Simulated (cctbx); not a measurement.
**What is wrong with this refinement?**

Cell a = 4.5510 Å, b = 4.5510 Å, c = 4.5510 Å, α = 90.00°, β = 90.00°, γ = 90.00°; space group Fm-3m (no. 225).

The data are simulated with cctbx, not measured: Cu Kα, λ = 1.54184 Å, to d = 0.8 Å, 95 % of the full sphere, strongest reflection 5000 counts, noise from counting, a 6 % proportional error and a noise floor of 4 counts (s.d.); no absorption, and some extinction, which the refinements don't model.

An anisotropic refinement with weights 1/σ² prints:

```text
Rint 0.044, 12 unique reflections to 0.80 A
cycle     R1     wR2    GooF  max shift (A)
   1  0.0627  0.1220   7.530   0.00000
   2  0.0107  0.0228   1.408   0.00000
final R1 0.0108 wR2 0.0228 GooF 1.407  parameters 2  data/parameter 6.0
atom        x        y        z      Ueq    occ   su(xyz)  su(Uiso or U11)
Cr1    0.00000  0.00000  0.00000  -0.0027  1.000  0.00000  0.0005  NPD
H1     0.25000  0.75000  0.75000   0.0723  1.000  0.00000  0.0442
difference map: max 0.26 min -0.20 rms 0.09
Q1    0.0000  0.0000  0.3485   24    0.26  1.59 A from Cr1
Q2    0.0000  0.0000  0.5000    4    0.23  1.97 A from H1
Q3    0.1821  0.1821  0.3179   32    0.08  0.53 A from H1
Q4    0.0000  0.0000  0.0000    4    0.02  0.00 A from Cr1
```

**Question.** Can this result stand? If not, what is the likely fault?

Mend it. The fault: wrong element: Cr1 is Mo. Against the right model at the same level, R1 goes from 0.0077 to 0.0108 and GooF from 0.89 to 1.41, U of Cr1 shrinks from 0.0049 to -0.0027 Å² and Cr1 goes non-positive-definite. Cr1 has 18 electrons too few and its U shrinks to make up, as expected.

The compound is MoH2. The right model at the same level gives:

```text
Rint 0.044, 12 unique reflections to 0.80 A
cycle     R1     wR2    GooF  max shift (A)
   1  0.0077  0.0144   0.889   0.00000
final R1 0.0077 wR2 0.0144 GooF 0.889  parameters 2  data/parameter 6.0
atom        x        y        z      Ueq    occ   su(xyz)  su(Uiso or U11)
Mo1    0.00000  0.00000  0.00000   0.0049  1.000  0.00000  0.0003
H1     0.25000  0.75000  0.75000   0.0123  1.000  0.00000  0.0206
difference map: max 0.33 min -0.19 rms 0.10
Q1    0.0000  0.0000  0.5000    4    0.33  1.97 A from H1
Q2    0.0000  0.0000  0.3163   24    0.30  1.44 A from Mo1
Q3    0.1706  0.1706  0.3294   32    0.26  0.63 A from H1
Q4    0.2500  0.2500  0.2500    8    0.09  0.00 A from H1
Q5    0.0000  0.0000  0.0000    4    0.06  0.00 A from Mo1
```

The model was made for the exercise: a known structure type with other elements put in, its volume estimated, not relaxed; displacement parameters are assumed.

Measured cost of the runs behind these results (cctbx, MoH2), all on 1 thread of Arm Neoverse V2, shared host:

| run | wall time |
| --- | --- |
| refinement | 0.3 s |
| refinement (altered settings) | 0.34 s |

[Middle refinement cycles are left out of these outputs.]

[Logs are printed without paths, hosts, clocks, repeated set-up lines and the standing remarks that a program may print on its own settings, such as how far it seeks lower states.]
